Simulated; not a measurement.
# In3As (model cell, started as BiF3 type): phonon inputs changed

Aim: a phonon run on In3As (model cell, started as BiF3 type) at the usual settings, then tests of other inputs against it.

Method: DFT PBEsol, scalar-relativistic, plane waves, PAW.

The structure was built from a prototype and need not be the compound's stable phase.

### 1. Starting point

It takes space group Fm-3m (No. 225, cubic). The conventional cell has a = 7.284 Å, b = 7.284 Å, c = 7.284 Å, α = 90.00°, β = 90.00°, γ = 90.00°. Nearest to As lie 8 In at 3.15 Å. Nearest to In lie 4 As at 3.15 Å and 4 In at 3.15 Å. In has 8 In at 3.15 Å nearest. Farther neighbours are not listed.

### 2. Zone-centre response

The cell comes from relaxations at this level that are not shown. The zone centre comes first: it holds the modes that light can see, as far as symmetry allows. No field response is asked, since the mesh shows no gap.

Input file input.yaml:

```yaml
crystal:
  lattice:
    - [0.0, 3.6418882994, 3.6418882994]
    - [3.6418882994, 0.0, 3.6418882994]
    - [3.6418882994, 3.6418882994, 0.0]
  atoms:
    - { symbol: As, position: [0.0, 0.0, 0.0] }
    - { symbol: In, position: [0.25, 0.25, 0.25] }
    - { symbol: In, position: [0.75, 0.75, 0.75] }
    - { symbol: In, position: [0.5, 0.5, 0.5] }
kpoints:
  mp_grid: { grid: [10, 10, 10] }
hamiltonian:
  xc: pbesol
scf:
  occupations: { method: methfessel_paxton, width: 0.15 }
output:
  eigenvalues: true
phonons:
  method: dfpt
```

The run is started by

```bash
$ dft run input.yaml --threads 4 --pin off --max-ram 7168MiB --backend cpu --events-out ev --progress --plain --runs-dir out
```

Numbers of over 12 decimals in the logs are rounded to 6 here.

The log of the run:

```text
zone centre: on kpoints.mp_grid the ground state, and the responses unless they are solved on pairs of k-points, stand on 102 of the mesh's 1000 k-points, reduced under 8 symmetry operations, with k and −k counted as one. Each operation leaves every solved displacement unchanged or reverses it
Engine: dft, aarch64-unknown-linux-gnu
Pseudopotentials: kind: paw
Pseudopotential: As, paw, valence charge 15, recommended cutoff 420 eV (normal), As.paw
Pseudopotential: In, paw, valence charge 13, recommended cutoff 420 eV (normal), In.paw
Functional definition: PBEsol
  exchange = pbesol_x
  correlation = pbesol_c
Crystal: 4 atoms, lattice volume = 96.607 Å³
Basis set: ecut = 420 eV, 1917 PW (Γ), exchange–correlation on 72×72×72 points (8 copies of the dense FFT grid, shifted against one another)
Bands: 33, of which v1, the nominal top of the filled ones, is band 27 counted from 1 (26 counted from 0)
Symmetry: 48 space group operations
k-points: 102 of 1000 (irreducible under 8 space group operations, time reversal used)
Non-local potential: As, projectors of the file, l = 0: 2, l = 1: 2, l = 2: 3, l = 3: 1
Non-local potential: In, projectors of the file, l = 0: 2, l = 1: 2, l = 2: 2, l = 3: 2
PAW form: soft (Blöchl's): semilocal exchange-correlation on the pseudo side does not see the compensation charge
PAW frozen core: As, regenerated for the run's functional, and the local potential with it (the file was generated under x = pbe(κ = 0.804, μ = 0.219515), c = pbe(β = 0.066725))
PAW frozen core: In, regenerated for the run's functional, and the local potential with it (the file was generated under x = pbe(κ = 0.804, μ = 0.219515), c = pbe(β = 0.066725))
PAW one-centre angular grid: As, 590 points (default); XC on 64 Gauss nodes
PAW one-centre angular grid: In, 590 points (default); XC on 64 Gauss nodes
Initial density: superposition of atomic densities (neutral atoms: chi_scale 0, normalization atom), corrected by the library's trained network
Initial wavefunctions: pseudopotential atomic-orbital guess
Functional: x = pbesol(κ = 0.804, μ = 0.123457), c = pbesol(β = 0.046)
SCF iter   1: F=—  HF=-21388.837741 eV  |F-HF|=—  |Δ(HF+E_count)|=         —  Δρ=3.38e-3  dr2=1.10e-2  ethr=1.77e-3  ⟨swp⟩=6.6  Hψ=13935  notcnv=0
preconditioner: auto → Kerker (q_TF=auto, 2.476 Å⁻¹)  [metal: Δε(μ)=0.005 eV  Ē_g=14.173 eV  σ=0.150 eV  W_gap=0.03  n_scr=26 (ndim 8)  ℏωp=25.1 eV  f_vac=0.000  D(μ)=2.18/eV (n_scr^D=14)]
SCF iter   2: F=—  HF=-21388.830395 eV  |F-HF|=—  |Δ(HF+E_count)|=   7.35e-3  S|Δr|=    0.00e0  Δρ=1.75e-3  dr2=2.98e-3  ethr=2.04e-5  ⟨swp⟩=2.3  Hψ=6958  notcnv=0
SCF iter   3: F=—  HF=-21388.829391 eV  |F-HF|=—  |Δ(HF+E_count)|=   1.00e-3  S|Δr|=    0.00e0  Δρ=3.79e-4  dr2=1.61e-4  ethr=5.52e-6  ⟨swp⟩=2.0  Hψ=5403  notcnv=0
SCF iter   4: F=—  HF=-21388.829335 eV  |F-HF|=—  |Δ(HF+E_count)|=   5.61e-5  S|Δr|=    0.00e0  Δρ=1.73e-4  dr2=2.71e-5  ethr=2.99e-7  ⟨swp⟩=2.0  Hψ=6001  notcnv=0
SCF iter   5: F=—  HF=-21388.829331 eV  |F-HF|=—  |Δ(HF+E_count)|=   4.00e-6  S|Δr|=    0.00e0  Δρ=6.82e-5  dr2=4.14e-6  ethr=5.03e-8  ⟨swp⟩=2.0  Hψ=6014  notcnv=0
SCF iter   6: F=—  HF=-21388.829330 eV  |F-HF|=—  |Δ(HF+E_count)|=   1.51e-7  S|Δr|=    0.00e0  Δρ=3.23e-5  dr2=6.73e-7  ethr=7.66e-9  ⟨swp⟩=2.0  Hψ=6013  notcnv=0
SCF iter   7: F=—  HF=-21388.829330 eV  |F-HF|=—  |Δ(HF+E_count)|=   2.55e-7  S|Δr|=    0.00e0  Δρ=1.20e-5  dr2=9.71e-8  ethr=1.25e-9  ⟨swp⟩=2.7  Hψ=6210  notcnv=0
SCF iter   8: F=—  HF=-21388.829330 eV  |F-HF|=—  |Δ(HF+E_count)|=   4.85e-8  S|Δr|=    0.00e0  Δρ=9.71e-7  dr2=1.18e-9  ethr=1.80e-10  ⟨swp⟩=2.0  Hψ=5976  notcnv=0
SCF iter   9: F=—  HF=-21388.829330 eV  |F-HF|=—  |Δ(HF+E_count)|=  3.02e-10  S|Δr|=    0.00e0  Δρ=1.78e-7  dr2=4.14e-11  ethr=2.19e-12  ⟨swp⟩=2.0  Hψ=6020  notcnv=0
SCF iter  10: F=-21388.829330 eV  HF=-21388.829330 eV  |F-HF|=7.28e-12  |Δ(HF+E_count)|=  3.64e-12  S|Δr|=    0.00e0  Δρ=3.15e-8  dr2=1.15e-12  ethr=1.00e-12  ⟨swp⟩=8.5  Hψ=16107  notcnv=0
SCF 1 converged in 10 iterations: F = -21388.829330 eV  dr2 = 1.15e-12
  greatest PAW one-centre occupation: 0.999 electrons in one spin orbital (limit 2), on the As atom at site 0 (counted from 0), in its partial waves of l = 2
DFPT response loops at Γ: preconditioner auto → Kerker (q_TF=auto, 2.476 Å⁻¹) (partly filled bands, converged f_vac=0.000); β = 1.00, the filter's whole step (`scf.mixing.beta` (0.50) is not read by the response loops under this deck's `scf.mixing.preconditioner`; to damp them name `kerker` or `kerker_dos`, under which they read `scf.mixing.beta`, and type it under 1.00, their step now; both keys bind the ground state too); Broyden in place of MSR1
SCF converged after 10 iterations
Stability not checked: this state was not tested for a lower state beside it, because cold or Methfessel-Paxton smearing, or corrected tetrahedra, fill the levels in a way that the test cannot read (fill_not_monotonic; see scf.lower_state_search)
Free energy (F): -21388.829330 eV
Harris-Foulkes:  -21388.829330 eV  (|F-HF|=7.28e-12)
Internal energy: -21388.831053 eV  (E = F + TS)
E sigma→0 (E₀):  -21388.829761 eV
Entropy (-TS):   0.001723 eV (0.431 meV/atom)
Fermi energy:    10.611179 eV
--- Per-component energies (eV) ---
  E_band       = -282.814782
  E_kinetic    = 827.125164
  E_local      = -4776.300234  (includes V_loc(G=0)·N_el)
  E_nonlocal   = 433.354397
  E_hartree    = 2137.700413
  E_xc         = -721.638250
  E_vxc        = -381.337099  (∫ρ·V_xc dr)
  E_paw        = -14034.968650  (= ΣΔE_a)
  E_vpaw       = -661.057905  (= ΣTr[D̂ρ^β])
  E_aug_tail   = 0.000082  (compensation charges beyond the density's cutoff)
  E_ewald      = -5255.778112
  E_core_change = 1.674136  (= ΣΔE_core)
  E_smearing   = 0.001723  (= −TS)
  E_closure    = -0.000000  (closes the sum)
  Σ components = -21388.829330   (vs F -21388.829330, Δ=0.00e0)
--- Band table (eV; the first three rows and the last of 102) ---
  k-point 0: bands = [... 23 lower, 8.7806, 8.7806, 8.7806, 10.5478, 10.5478, 10.5478, 11.1944, 11.6109, ... 2 higher]
  k-point 1: bands = [... 23 lower, 8.6733, 8.6733, 8.9163, 10.1678, 10.6267, 10.6267, 11.4718, 11.5934, ... 2 higher]
  k-point 2: bands = [... 23 lower, 8.4734, 8.4734, 9.3137, 9.4380, 10.4633, 10.4633, 11.9696, 11.9696, ... 2 higher]
  k-point 101: bands = [... 23 lower, 4.6552, 8.4595, 9.3632, 10.0163, 10.8774, 13.2384, 13.6222, 15.6695, ... 2 higher]
--- Phonons (Γ-DFPT): 3 representative perturbations + reference, on 102 of 1000 k-points (Σ response iterations 9) ---
  k mesh reduced under 8 symmetry operations, with k and −k counted as one. Each operation leaves every solved displacement unchanged or reverses it
  ASR residual: 2.630e-5 → 0.000e0 eV/Å²; symmetrization residual: 8.978e-6 eV/Å²
  ASR residual per site (eV/Å²): 2.63e-5 3.42e-6 3.42e-6 1.18e-5
  Γ frequencies (cm⁻¹): 0.00 0.00 0.00 67.01 67.01 67.01 80.80 80.80 80.80 96.81 96.81 96.81
  non-analytic LO–TO correction: not included (Born effective charges unavailable; polar crystals: no LO–TO splitting at Γ)
```

The job ended after 75 s (4 threads of Arm Neoverse N1, shared host; peak memory 1.4 GiB).

The column dr2 measures how far the density is from self-consistency, as an energy; F and HF (Harris–Foulkes) agree once it is small.

Numbers from this step:

| Quantity | Value |
| --- | --- |
| volume per atom | 24.15 Å³ |
| gap on the k-mesh | 0 eV |
| sum-rule residual before enforcement | 2.63e-5 eV/Å² |
| point group | m-3m |
| highest optical mode at the zone centre (no LO-TO term) | 96.81 cm⁻¹ |
| lowest optical zone-centre mode | 67.01 cm⁻¹ |

Patterns of degenerate modes are one choice out of their space. Modes at Γ, with each element's share of the kinetic energy:

| mode | frequency (cm⁻¹) | symmetry | As % | In % |
| --- | --- | --- | --- | --- |
| 1 | 0.0 | acoustic | 18 | 82 |
| 2 | 0.0 | acoustic | 18 | 82 |
| 3 | 0.0 | acoustic | 18 | 82 |
| 4 | 67.0 | T1u | 74 | 26 |
| 5 | 67.0 | T1u | 74 | 26 |
| 6 | 67.0 | T1u | 74 | 26 |
| 7 | 80.8 | T2g | 0 | 100 |
| 8 | 80.8 | T2g | 0 | 100 |
| 9 | 80.8 | T2g | 0 | 100 |
| 10 | 96.8 | T1u | 8 | 92 |
| 11 | 96.8 | T1u | 8 | 92 |
| 12 | 96.8 | T1u | 8 | 92 |

Displacements in mode 6 (67.0 cm⁻¹), the largest set to 1:
```
As1  0.00  0.25  1.00
In2  0.00 -0.02 -0.10
In3  0.00 -0.02 -0.10
In4  0.00 -0.11 -0.46
```

Displacements in mode 7 (80.8 cm⁻¹), the largest set to 1:
```
As1  0.00  0.00  0.00
In2 -0.81  0.57  1.00
In3  0.81 -0.57 -1.00
In4  0.00  0.00  0.00
```

Before it was imposed, the acoustic sum rule was missed by 2.6e-5 eV/Å². Small misses are needed for a sound result but don't prove that mesh and cutoff are converged. The lowest optical mode is real, 67.0 cm⁻¹.

### 3. The dispersion

Stability and thermal properties need the whole zone. Linear response on a 2×2×2 q mesh gives force constants as far as a supercell of that size would.

Changes to input.yaml since step 2:

```diff
@@ -20 +20,8 @@
   method: dfpt
+  qmesh: [2, 2, 2]
+  temperatures: { t_max: 1000, t_step: 50 }
+  qpath:
+    path:
+      - [[0.0, 0.0, 0.0], [0.5, 0.0, 0.5], [0.625, 0.25, 0.625]]
+      - [[0.375, 0.375, 0.75], [0.0, 0.0, 0.0], [0.5, 0.5, 0.5], [0.5, 0.25, 0.75], [0.5, 0.0, 0.5]]
+    npoints: 10
```

The log of the run:

```text
Warning: phonons: the dynamical matrix that this run interpolates holds no multipole term above the dipole-dipole one, and a site of this crystal is no centre of inversion, so its interpolated transverse optical and acoustic branches and sound speeds can stay off near Gamma, and the density of states and the thermodynamics with them. What a run solves at a wave vector of phonons.qpoints, Gamma apart, where the deck admits one, is free of this, and under fd what a larger phonons.supercell samples
[...]
Crystal: 4 atoms, lattice volume = 96.607 Å³
Basis set: ecut = 420 eV, 1917 PW (Γ), exchange–correlation on 72×72×72 points (8 copies of the dense FFT grid, shifted against one another)
Bands: 33, of which v1, the nominal top of the filled ones, is band 27 counted from 1 (26 counted from 0)
Symmetry: 48 space group operations
k-points: 47 of 1000
[...]
SCF iter   1: F=—  HF=-21388.837746 eV  |F-HF|=—  |Δ(HF+E_count)|=         —  Δρ=3.37e-3  dr2=1.10e-2  ethr=1.77e-3  ⟨swp⟩=6.6  Hψ=6386  notcnv=0
[...]
SCF iter  10: F=-21388.829330 eV  HF=-21388.829330 eV  |F-HF|=3.64e-12  |Δ(HF+E_count)|=  1.46e-11  S|Δr|=    0.00e0  Δρ=3.49e-8  dr2=1.30e-12  ethr=1.00e-12  ⟨swp⟩=8.5  Hψ=7811  notcnv=0
SCF 1 converged in 10 iterations: F = -21388.829330 eV  dr2 = 1.30e-12
[...]
iter 1 solved again at ethr=2.62e-7 eV; its pass at ethr=3.10e-3 eV (dr2=1.42e-4 eV) is discarded
SCF iter   1: F=—  HF=-21388.829329 eV  |F-HF|=—  |Δ(HF+E_count)|=         —  Δρ=1.68e-6  dr2=1.36e-9  ethr=2.62e-7  ⟨swp⟩=2.4  Hψ=9614  notcnv=0
eigensolver tolerance schedule: the retry pair's looser diagonalisation over-reported the residual by 104439.59 of it (diagonalisation noise at an unbounded share of the residual, at the tolerance the schedule requests for it); recorded, not acted on — ethr = c·dr2/N_el stays at c = 1.0e-1
[...]
SCF iter   2: F=—  HF=-21388.829330 eV  |F-HF|=—  |Δ(HF+E_count)|=   8.24e-7  S|Δr|=    0.00e0  Δρ=1.02e-6  dr2=5.28e-10  ethr=2.51e-12  ⟨swp⟩=3.8  Hψ=4052  notcnv=0
[...]
SCF iter   6: F=-21388.829330 eV  HF=-21388.829330 eV  |F-HF|=7.28e-12  |Δ(HF+E_count)|=  3.64e-12  S|Δr|=    0.00e0  Δρ=1.35e-7  dr2=8.59e-12  ethr=1.00e-12  ⟨swp⟩=1.0  Hψ=3310  notcnv=0
SCF 2 converged in 6 iterations: F = -21388.829330 eV  dr2 = 8.59e-12
phonons: the bands overlap, so this run is a metal and interpolates without the dipole-dipole term. If the crystal is really an insulator or semiconductor, its LO-TO splitting is missing
NSCF: frozen V_eff on 47 k-points
[...]
DFPT response loops at q = (0, 0, 0) (fractional): preconditioner auto → Kerker (q_TF=auto, 2.476 Å⁻¹) (partly filled bands, converged f_vac=0.000); β = 1.00, the filter's whole step (`scf.mixing.beta` (0.50) is not read by the response loops under this deck's `scf.mixing.preconditioner`; to damp them name `kerker` or `kerker_dos`, under which they read `scf.mixing.beta`, and type it under 1.00, their step now; both keys bind the ground state too); Broyden in place of MSR1
[...]
SCF converged after 10 iterations
[...]
Free energy (F): -21388.829330 eV
[...]
Internal energy: -21388.831053 eV  (E = F + TS)
E sigma→0 (E₀):  -21388.829761 eV
Entropy (-TS):   0.001723 eV (0.431 meV/atom)
Fermi energy:    10.611179 eV
[...]
--- Band table (eV; the first three rows and the last of 47) ---
  k-point 0: bands = [... 23 lower, 8.7806, 8.7806, 8.7806, 10.5478, 10.5478, 10.5478, 11.1944, 11.6109, ... 2 higher]
  k-point 1: bands = [... 23 lower, 8.6733, 8.6733, 8.9163, 10.1678, 10.6267, 10.6267, 11.4718, 11.5934, ... 2 higher]
  k-point 2: bands = [... 23 lower, 8.4734, 8.4734, 9.3137, 9.4380, 10.4633, 10.4633, 11.9696, 11.9696, ... 2 higher]
  k-point 46: bands = [... 23 lower, 4.6552, 8.4595, 9.3632, 10.0163, 10.8774, 13.2384, 13.6222, 15.6695, ... 2 higher]
--- Phonons (Γ-DFPT): 3 representative perturbations + reference (Σ response iterations 9) ---
  ASR residual: 3.615e-5 → 0.000e0 eV/Å²; symmetrization residual: 9.363e-6 eV/Å²
  ASR residual per site (eV/Å²): 3.61e-5 2.51e-6 2.51e-6 1.33e-5
[...]
--- Phonons (arbitrary-q DFPT): 3 irreducible q on the 2×2×2 mesh ---
  q = [0.0000, 0.0000, 0.0000] (star 1, of the zone-centre solve; hermiticity 7.88e-6, symmetrization 1.29e-11): -0.00 -0.00 -0.00 67.01 67.01 67.01 80.80 80.80 80.80 96.81 96.81 96.81
  q = [0.0000, 0.0000, -0.5000] (star 4, 3 solved perturbations on 282 of 1000 k-point pairs; hermiticity 5.85e-6, symmetrization 1.73e-6): -85.96 -23.33 -23.33 16.52 16.52 35.53 69.90 71.35 71.35 92.61 98.39 98.39
  q = [0.0000, -0.5000, -0.5000] (star 3, 6 solved perturbations in 819 linear systems a pass and spin channel, the states on 171 of 1000 k-point pairs; hermiticity 1.16e-5, symmetrization 1.38e-8): -83.75 -47.46 -47.46 7.81 7.81 53.99 57.56 57.56 73.35 80.54 115.57 115.57
  sum rule: each row above includes the acoustic sum rule's correction from the zone centre's row sums; it moved no ω² by more than (0.36 cm⁻¹)²
  mesh force constants: q→R imaginary residual 2.73e-17; ASR residual 3.615e-5 → 0.000e0 eV/Å²; symmetrization residual 1.332e-15 eV/Å²
  interpolated dispersion: 62 rows × 12 modes
  density of states and harmonic sums: on the 16×16×16 q-mesh, interpolated from the force constants of a 2×2×2 supercell (no non-analytic term)
  largest difference from the sums on the solved wave vectors: F 6.94e-2 eV, S 7.53e-5 and C_V 5.84e-6 eV/K
  zero-point energy: 0.036846 eV/cell   skipped modes (ω ≤ 0): 440, of them read as no rigid motion or as one in doubt: 437 (3.067e0 modes/cell left out, lowest -85.96 cm⁻¹)   left out of the sums: 2.56e-1 of the cell's modes: C_V's classical limit lies that fraction below 3 k_B per atom; for a crystal, a wire or a layer, F and S can be off by more, and a phonons.interpolated_qmesh denser along its periods is the remedy for the sampling
```

Wall time 6.5 min (4 threads); peak memory 2.4 GiB.

Numbers from this step:

| Quantity | Value |
| --- | --- |
| sum-rule residual before enforcement | 3.61e-5 eV/Å² |
| lowest frequency on the path | -85.96 cm⁻¹ |
| highest frequency on the path or at a solved wavevector | 115.6 cm⁻¹ |
| lowest mode on the q mesh (acoustic modes at Γ apart) | -85.96 cm⁻¹ |

Frequencies (cm⁻¹) solved at each irreducible wavevector; negative means imaginary. Frequencies by wavevector, by row:

| q in reciprocal lattice units | star | mode 1 | mode 2 | mode 3 | mode 4 | mode 10 | mode 11 | mode 12 |
| --- | --- | --- | --- | --- | --- | --- | --- | --- |
| 0 0 0 | 1 | 0 | 0 | 0 | 67 | 96.8 | 96.8 | 96.8 |
| 0 0 -0.5 | 4 | -86 | -23.3 | -23.3 | 16.5 | 92.6 | 98.4 | 98.4 |
| 0 -0.5 -0.5 | 3 | -83.8 | -47.5 | -47.5 | 7.8 | 80.5 | 115.6 | 115.6 |

Symmetry leaves 3 wavevectors to solve. The lowest mode among them, the acoustic zeros apart, lies at q = (0, 0, -0.5) and is imaginary, 86.0i cm⁻¹, so the energy falls along it.

### 4. Test: a path without a q mesh

The change under test: a path without a q mesh. Against the base run the input also has a cap on SCF iterations.

input.yaml, the sections that differ from step 3:

```yaml
scf:
  occupations: { method: methfessel_paxton, width: 0.15 }
  max_iter: 100
phonons:
  method: dfpt
  qpath: { path: [[0, 0, 0], [0.5, 0, 0]], npoints: 10 }
# crystal, kpoints, hamiltonian, output: as in step 3
```

The log of the run:

```text
Error: invalid value for `phonons.qpath`: set with method: dfpt but no qmesh — the dispersion is interpolated from the force constants that qmesh's solves give; without qmesh the run has at most the zone centre's force constants, and it interpolates nothing from them; set qmesh ([4, 4, 4], say), the mesh of wave vectors that is solved, alongside qpath
```

It took 0.02 s on 4 threads; peak memory 0.14 GiB.

The program refused the input before any cycle.

The program's message: “Error: invalid value for `phonons.qpath`: set with method: dfpt but no qmesh — the dispersion is interpolated from the force constants that qmesh's solves give; without qmesh the run has at most the z …”

The fault put into the input: a path without a q mesh.

(Part 1 of 2 ends here.)

[Logs are printed without paths, hosts, clocks, repeated set-up lines and the standing remarks that a program may print on its own settings, such as how far it seeks lower states.]

[Hosts, paths, dates, database ids (printed as entryN), source tags and the programs' standing remarks are cut or masked in the printed files.]
